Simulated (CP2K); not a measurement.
# NEXAFS of 2-mercaptoimidazole from linear-response TDDFT

Where do the core excitations of 2-mercaptoimidazole lie (C K edge), and which settings decide that?

Program: CP2K 2026.2. Level of theory: linear-response TDDFT with core-valence separation, all-electron GAPW. Results are calculated unless marked as measured.

Most raw output is cut from this account.

## (1) Starting point

Bond lengths: S1–C2 1.718 Å, C2–N3 1.309 Å, N3–C4 1.373 Å, C4–C5 1.377 Å, C2–N6 1.362 Å, C5–N6 1.369 Å, S1–H7 1.341 Å, C4–H8 1.083 Å, C5–H9 1.080 Å, N6–H10 1.010 Å. Angles: S1–C2–N3 126.7°, S1–C2–N6 120.9°, N3–C2–N6 112.4°, C2–S1–H7 96.3°, C2–N3–C4 104.7°, N3–C4–C5 110.9°, N3–C4–H8 121.2°, C5–C4–H8 127.9°, C4–C5–N6 104.9°, C4–C5–H9 132.6°, N6–C5–H9 122.5°, C2–N6–C5 107.1°, C2–N6–H10 125.3°, C5–N6–H10 127.5°.

## (2) Relaxing the start structure

The start structure is a rough guess, built from the bonding pattern.

Contents of run.inp:

```
&GLOBAL
  PROJECT mol
  RUN_TYPE GEO_OPT
  PRINT_LEVEL LOW
  PREFERRED_DIAG_LIBRARY SCALAPACK
&END GLOBAL
&MOTION
  &GEO_OPT
    OPTIMIZER BFGS
    MAX_ITER 60
    MAX_FORCE 6.0E-4
    MAX_DR 6.0E-3
    RMS_DR 3.0E-3
  &END GEO_OPT
&END MOTION
&FORCE_EVAL
  &DFT
    BASIS_SET_FILE_NAME BASIS_MOLOPT_UZH
    POTENTIAL_FILE_NAME POTENTIAL_UZH
    CHARGE 0
    &MGRID
      CUTOFF 320
      REL_CUTOFF 40
    &END MGRID
    &SCF
      EPS_SCF 1.0E-6
      MAX_SCF 60
    &END SCF
    &XC
      &XC_FUNCTIONAL PBE
      &END XC_FUNCTIONAL
    &END XC
  &END DFT
  &SUBSYS
    &CELL
      ABC 13 13 13
      PERIODIC XYZ
    &END CELL
    &TOPOLOGY
      &CENTER_COORDINATES
      &END CENTER_COORDINATES
    &END TOPOLOGY
    &COORD
      S     2.493700    0.043800   -0.387200
      C     0.813000    0.073100   -0.033900
      N     0.237700    0.656600    0.987100
      C    -1.101600    0.398300    0.826500
      C    -1.325600   -0.350300   -0.307400
      N    -0.084100   -0.550000   -0.847900
      H     2.879200    0.765500    0.675100
      H    -1.832800    0.764900    1.535800
      H    -2.225200   -0.742800   -0.759100
      H     0.145700   -1.059100   -1.689000
    &END COORD
    &KIND S
      BASIS_SET TZV2P-MOLOPT-PBE-GTH-q6
      POTENTIAL GTH-PBE-q6
    &END KIND
    &KIND C
      BASIS_SET TZV2P-MOLOPT-PBE-GTH-q4
      POTENTIAL GTH-PBE-q4
    &END KIND
    &KIND N
      BASIS_SET TZV2P-MOLOPT-PBE-GTH-q5
      POTENTIAL GTH-PBE-q5
    &END KIND
    &KIND H
      BASIS_SET TZV2P-MOLOPT-PBE-GTH-q1
      POTENTIAL GTH-PBE-q1
    &END KIND
  &END SUBSYS
&END FORCE_EVAL
```

The run is started by

```console
$ OMP_NUM_THREADS=2 cp2k.psmp -i run.inp -o run.out
```

The job ended after 4.6 min (2 threads of Arm Neoverse V1, shared host; peak memory 1.2 GiB).

The optimisation converged. Bond lengths (Å): S1–C2 1.758, C2–N3 1.325, C2–N6 1.374, N3–C4 1.386, C4–C5 1.374, C5–N6 1.389, S–H 1.350, C–H 1.083 to 1.085, N–H 1.014.

## (3) C K edge, PBEh(45%), aug-cc-pVDZ

One atom of each bonding pattern is excited: C2 (bonded to 2 N and S), C4 (bonded to C, N and H) and C5 (bonded to C, N and H).

Contents of run.inp:

```
&GLOBAL
  PROJECT mol
  RUN_TYPE ENERGY
  PRINT_LEVEL LOW
  PREFERRED_DIAG_LIBRARY SCALAPACK
&END GLOBAL
&FORCE_EVAL
  &DFT
    BASIS_SET_FILE_NAME EMSL_BASIS_SETS
    POTENTIAL_FILE_NAME POTENTIAL
    AUTO_BASIS RI_XAS MEDIUM
    CHARGE 0
    &MGRID
      CUTOFF 300
      REL_CUTOFF 50
      NGRIDS 5
    &END MGRID
    &QS
      METHOD GAPW
    &END QS
    &POISSON
      PERIODIC NONE
      PSOLVER WAVELET
    &END POISSON
    &SCF
      SCF_GUESS ATOMIC
      EPS_SCF 1.0E-07
      MAX_SCF 60
    &END SCF
    &XC
      &XC_FUNCTIONAL
        &HYB_GGA_XC_PBEH
          _BETA 0.45
        &END HYB_GGA_XC_PBEH
      &END XC_FUNCTIONAL
      &HF
        FRACTION 0.45
        &MEMORY
          MAX_MEMORY 4800
        &END MEMORY
      &END HF
    &END XC
    &XAS_TDP
      &DONOR_STATES
        DEFINE_EXCITED BY_INDEX
        ATOM_LIST 2 4 5
        STATE_TYPES 1s 1s 1s
        N_SEARCH 10
        LOCALIZE
      &END DONOR_STATES
      TAMM_DANCOFF T
      N_EXCITED 30
      GRID C 150 200
      &KERNEL
        RI_REGION 3
        &XC_FUNCTIONAL
          &HYB_GGA_XC_PBEH
            _BETA 0.45
          &END HYB_GGA_XC_PBEH
        &END XC_FUNCTIONAL
        &EXACT_EXCHANGE
          FRACTION 0.45
        &END EXACT_EXCHANGE
      &END KERNEL
    &END XAS_TDP
    &LOCALIZE
    &END LOCALIZE
  &END DFT
  &SUBSYS
    &CELL
      ABC 14 14 14
      PERIODIC NONE
    &END CELL
    &TOPOLOGY
      &CENTER_COORDINATES
      &END CENTER_COORDINATES
    &END TOPOLOGY
    &COORD
      S     2.554871    0.062244   -0.391905
      C     0.832099    0.071672   -0.041348
      N     0.244176    0.630614    1.006366
      C    -1.107565    0.373907    0.838344
      C    -1.334971   -0.341654   -0.312782
      N    -0.078859   -0.532951   -0.874057
      H     2.837188    0.759316    0.729558
      H    -1.835164    0.724780    1.562413
      H    -2.234893   -0.721008   -0.780451
      H     0.123118   -1.026920   -1.736138
    &END COORD
    &KIND S
      BASIS_SET aug-cc-pVDZ
      POTENTIAL ALL
    &END KIND
    &KIND C
      BASIS_SET aug-cc-pVDZ
      POTENTIAL ALL
    &END KIND
    &KIND N
      BASIS_SET aug-cc-pVDZ
      POTENTIAL ALL
    &END KIND
    &KIND H
      BASIS_SET aug-cc-pVDZ
      POTENTIAL ALL
    &END KIND
  &END SUBSYS
&END FORCE_EVAL
```

Wall time 1.7 min (2 threads); peak memory 2.1 GiB.

178 basis functions. The leading line of an atom is its first one with 35 % of the strongest within 2.5 eV of its lowest line over the strength cut. The first lines with a strength over 0.0015, states within 0.01 eV together:

```csv
atom,energy (eV),states,"strength, one atom"
C2 (bonded to 2 N and S),283.74,1,0.0615
,285.37,1,0.0301
,286.58,1,0.0037
,288.15,1,0.0039
,288.49,1,0.0017
,288.52,1,0.0090
,288.91,1,0.0021
"C4 (bonded to C, N and H)",282.58,1,0.0541
,284.69,1,0.0052
,284.78,1,0.0018
,285.18,1,0.0041
,285.73,1,0.0022
,286.14,1,0.0017
,286.24,1,0.0017
"C5 (bonded to C, N and H)",282.75,1,0.0513
,284.62,1,0.0104
,285.41,1,0.0050
,286.44,1,0.0036
,286.54,1,0.0043
,286.81,1,0.0069
,287.48,1,0.0123
```

On this uncorrected scale the thresholds (GW2X ionisation energy less its shift, from the run below) lie at C2 288.5, C4 286.5 and C5 286.9 eV; lines above them are discretised continuum.

Broadened with Gaussians of full width 0.5 eV, alike atoms added (oscillator strength per eV; rows of zeros left out):

```csv
E (eV),sum,C2,C4,C5
282.00,0.003,0.000,0.003,0.000
282.25,0.037,0.000,0.031,0.006
282.50,0.143,0.000,0.094,0.049
282.75,0.169,0.000,0.073,0.096
283.00,0.063,0.000,0.015,0.048
283.25,0.015,0.009,0.001,0.006
283.50,0.062,0.062,0.000,0.000
283.75,0.115,0.115,0.000,0.000
284.00,0.054,0.054,0.000,0.000
284.25,0.012,0.006,0.001,0.004
284.50,0.025,0.000,0.008,0.017
284.75,0.031,0.001,0.014,0.016
285.00,0.030,0.013,0.011,0.005
285.25,0.065,0.049,0.009,0.007
285.50,0.061,0.046,0.006,0.009
285.75,0.022,0.011,0.006,0.005
286.00,0.012,0.001,0.007,0.004
286.25,0.023,0.002,0.011,0.010
286.50,0.037,0.007,0.011,0.020
286.75,0.031,0.005,0.005,0.021
287.00,0.022,0.002,0.006,0.014
287.25,0.042,0.002,0.022,0.018
287.50,0.067,0.002,0.031,0.035
287.75,0.050,0.003,0.020,0.028
288.00,0.036,0.008,0.017,0.011
288.25,0.044,0.016,0.020,0.008
288.50,0.057,0.023,0.023,0.012
288.75,0.047,0.016,0.015,0.017
289.00,0.039,0.016,0.009,0.015
289.25,0.044,0.021,0.014,0.009
289.50,0.041,0.013,0.022,0.006
289.75,0.039,0.013,0.018,0.008
290.00,0.049,0.024,0.010,0.015
290.25,0.047,0.030,0.006,0.011
290.50,0.029,0.019,0.004,0.006
290.75,0.026,0.011,0.005,0.010
```

## (4) GW2X correction, C K edge

Changed: GW2X switched on. The orbitals of the earlier run with this functional and basis are copied in, so most of the SCF is skipped.

Changes to run.inp since step 3:

```diff
@@ -25,3 +25,3 @@
     &SCF
-      SCF_GUESS ATOMIC
+      SCF_GUESS RESTART
       EPS_SCF 1.0E-07
@@ -64,2 +64,4 @@
       &END KERNEL
+      &GW2X
+      &END GW2X
     &END XAS_TDP
```

The job ended after 37 s (2 threads; peak memory 2.2 GiB; 63 s of CPU time).

The closing ENERGY line (-622.363 Ha) differs from the SCF total energy (-624.089 Ha); it is printed after the GW2X step and isn't used here.

Against PBEh(45%) in aug-cc-pVDZ, the leading lines move by +4.98 eV (C2, to 288.72), +5.70 eV (C4, to 288.28) and +5.65 eV (C5, to 288.40).

```csv
atom,GW2X shift (eV),core ionisation energy (eV),leading line (eV),term value (eV)
C2,4.98,293.53,288.72,4.81
C4,5.70,292.17,288.28,3.89
C5,5.65,292.54,288.40,4.14
```

## (5) Another basis, C K edge

Changed: basis from aug-cc-pVDZ to pc-2.

Changes to run.inp since step 3:

```diff
@@ -90,3 +90,3 @@
     &KIND S
-      BASIS_SET aug-cc-pVDZ
+      BASIS_SET pc-2
       POTENTIAL ALL
@@ -94,3 +94,3 @@
     &KIND C
-      BASIS_SET aug-cc-pVDZ
+      BASIS_SET pc-2
       POTENTIAL ALL
@@ -98,3 +98,3 @@
     &KIND N
-      BASIS_SET aug-cc-pVDZ
+      BASIS_SET pc-2
       POTENTIAL ALL
@@ -102,3 +102,3 @@
     &KIND H
-      BASIS_SET aug-cc-pVDZ
+      BASIS_SET pc-2
       POTENTIAL ALL
```

Elapsed: 2.1 min, on 2 threads; peak memory 3.1 GiB; 3.6 min of CPU time.

Against PBEh(45%) in aug-cc-pVDZ, the leading lines move by -0.23 eV (C2, to 283.51), -0.28 eV (C4, to 282.30) and -0.28 eV (C5, to 282.47); the strength of C2's goes from 0.0615 to 0.0645. The next line of C2 over the strength cut lies 1.58 eV higher, against 1.63.

```csv
atom,energy (eV),states,"strength, one atom"
C2 (bonded to 2 N and S),283.51,1,0.0645
,285.09,1,0.0303
,286.68,1,0.0068
,288.59,1,0.0045
"C4 (bonded to C, N and H)",282.30,1,0.0567
,284.51,1,0.0020
,284.75,1,0.0066
,285.29,1,0.0102
"C5 (bonded to C, N and H)",282.47,1,0.0538
,284.62,1,0.0149
,285.44,1,0.0077
,286.04,1,0.0034
```

## (6) Scalar relativity, C K edge

Changed: relativity from none to ZORA.

Changes to run.inp since step 3:

```diff
@@ -29,2 +29,7 @@
     &END SCF
+    &RELATIVISTIC
+      METHOD ZORA
+      ZORA_TYPE MP
+      TRANSFORMATION ATOM
+    &END RELATIVISTIC
     &XC
```

The job ended after 92 s (2 threads; peak memory 2.1 GiB).

Against PBEh(45%) in aug-cc-pVDZ, the leading lines move by +0.29 eV (C2, to 284.03), +0.29 eV (C4, to 282.87) and +0.29 eV (C5, to 283.04).

## (7) The C K edge level by level

```csv
level,exact exchange (%),C2 (eV),C4 (eV),C5 (eV)
PBEh(45%),45,283.74,282.58,282.75
PBEh(45%) + GW2X,45,288.72,288.28,288.40
```

Leading lines.

## (8) Results

```yaml
c_1s_ionisation_energy_pbeh_45_gw2x: C2 293.53, C4 292.17 and C5 292.54 eV
c_k_edge_leading_lines_pbeh_45_gw2x: C2 288.72 eV, C4 288.28 eV and C5 288.40 eV
```

In words: ZORA raises the C K line by 0.29 eV in this basis. At PBEh(45%) + GW2X the leading lines run from C4 (bonded to C, N and H) to C2 (bonded to 2 N and S) over 0.44 eV. Not shown: BHandHLYP at the C K edge, which gave a spurious low root or one that runs against the share of exact exchange. Lines are vertical, at one geometry, with no vibrational structure. GW2X ionisation energies and lines can be off by 1 to 2 eV either way, and a good line position may hide errors that cancel. These values hold no scalar relativity, about 0.1 eV for C 1s. Rydberg lines, and the discretised continuum above threshold, depend on the basis and the box.

[Logs are printed without paths, hosts, clocks, repeated set-up lines and the standing remarks that a program may print on its own settings, such as how far it seeks lower states.]

[Hosts, paths, dates, database ids (printed as entryN), source tags and the programs' standing remarks are cut or masked in the printed files.]
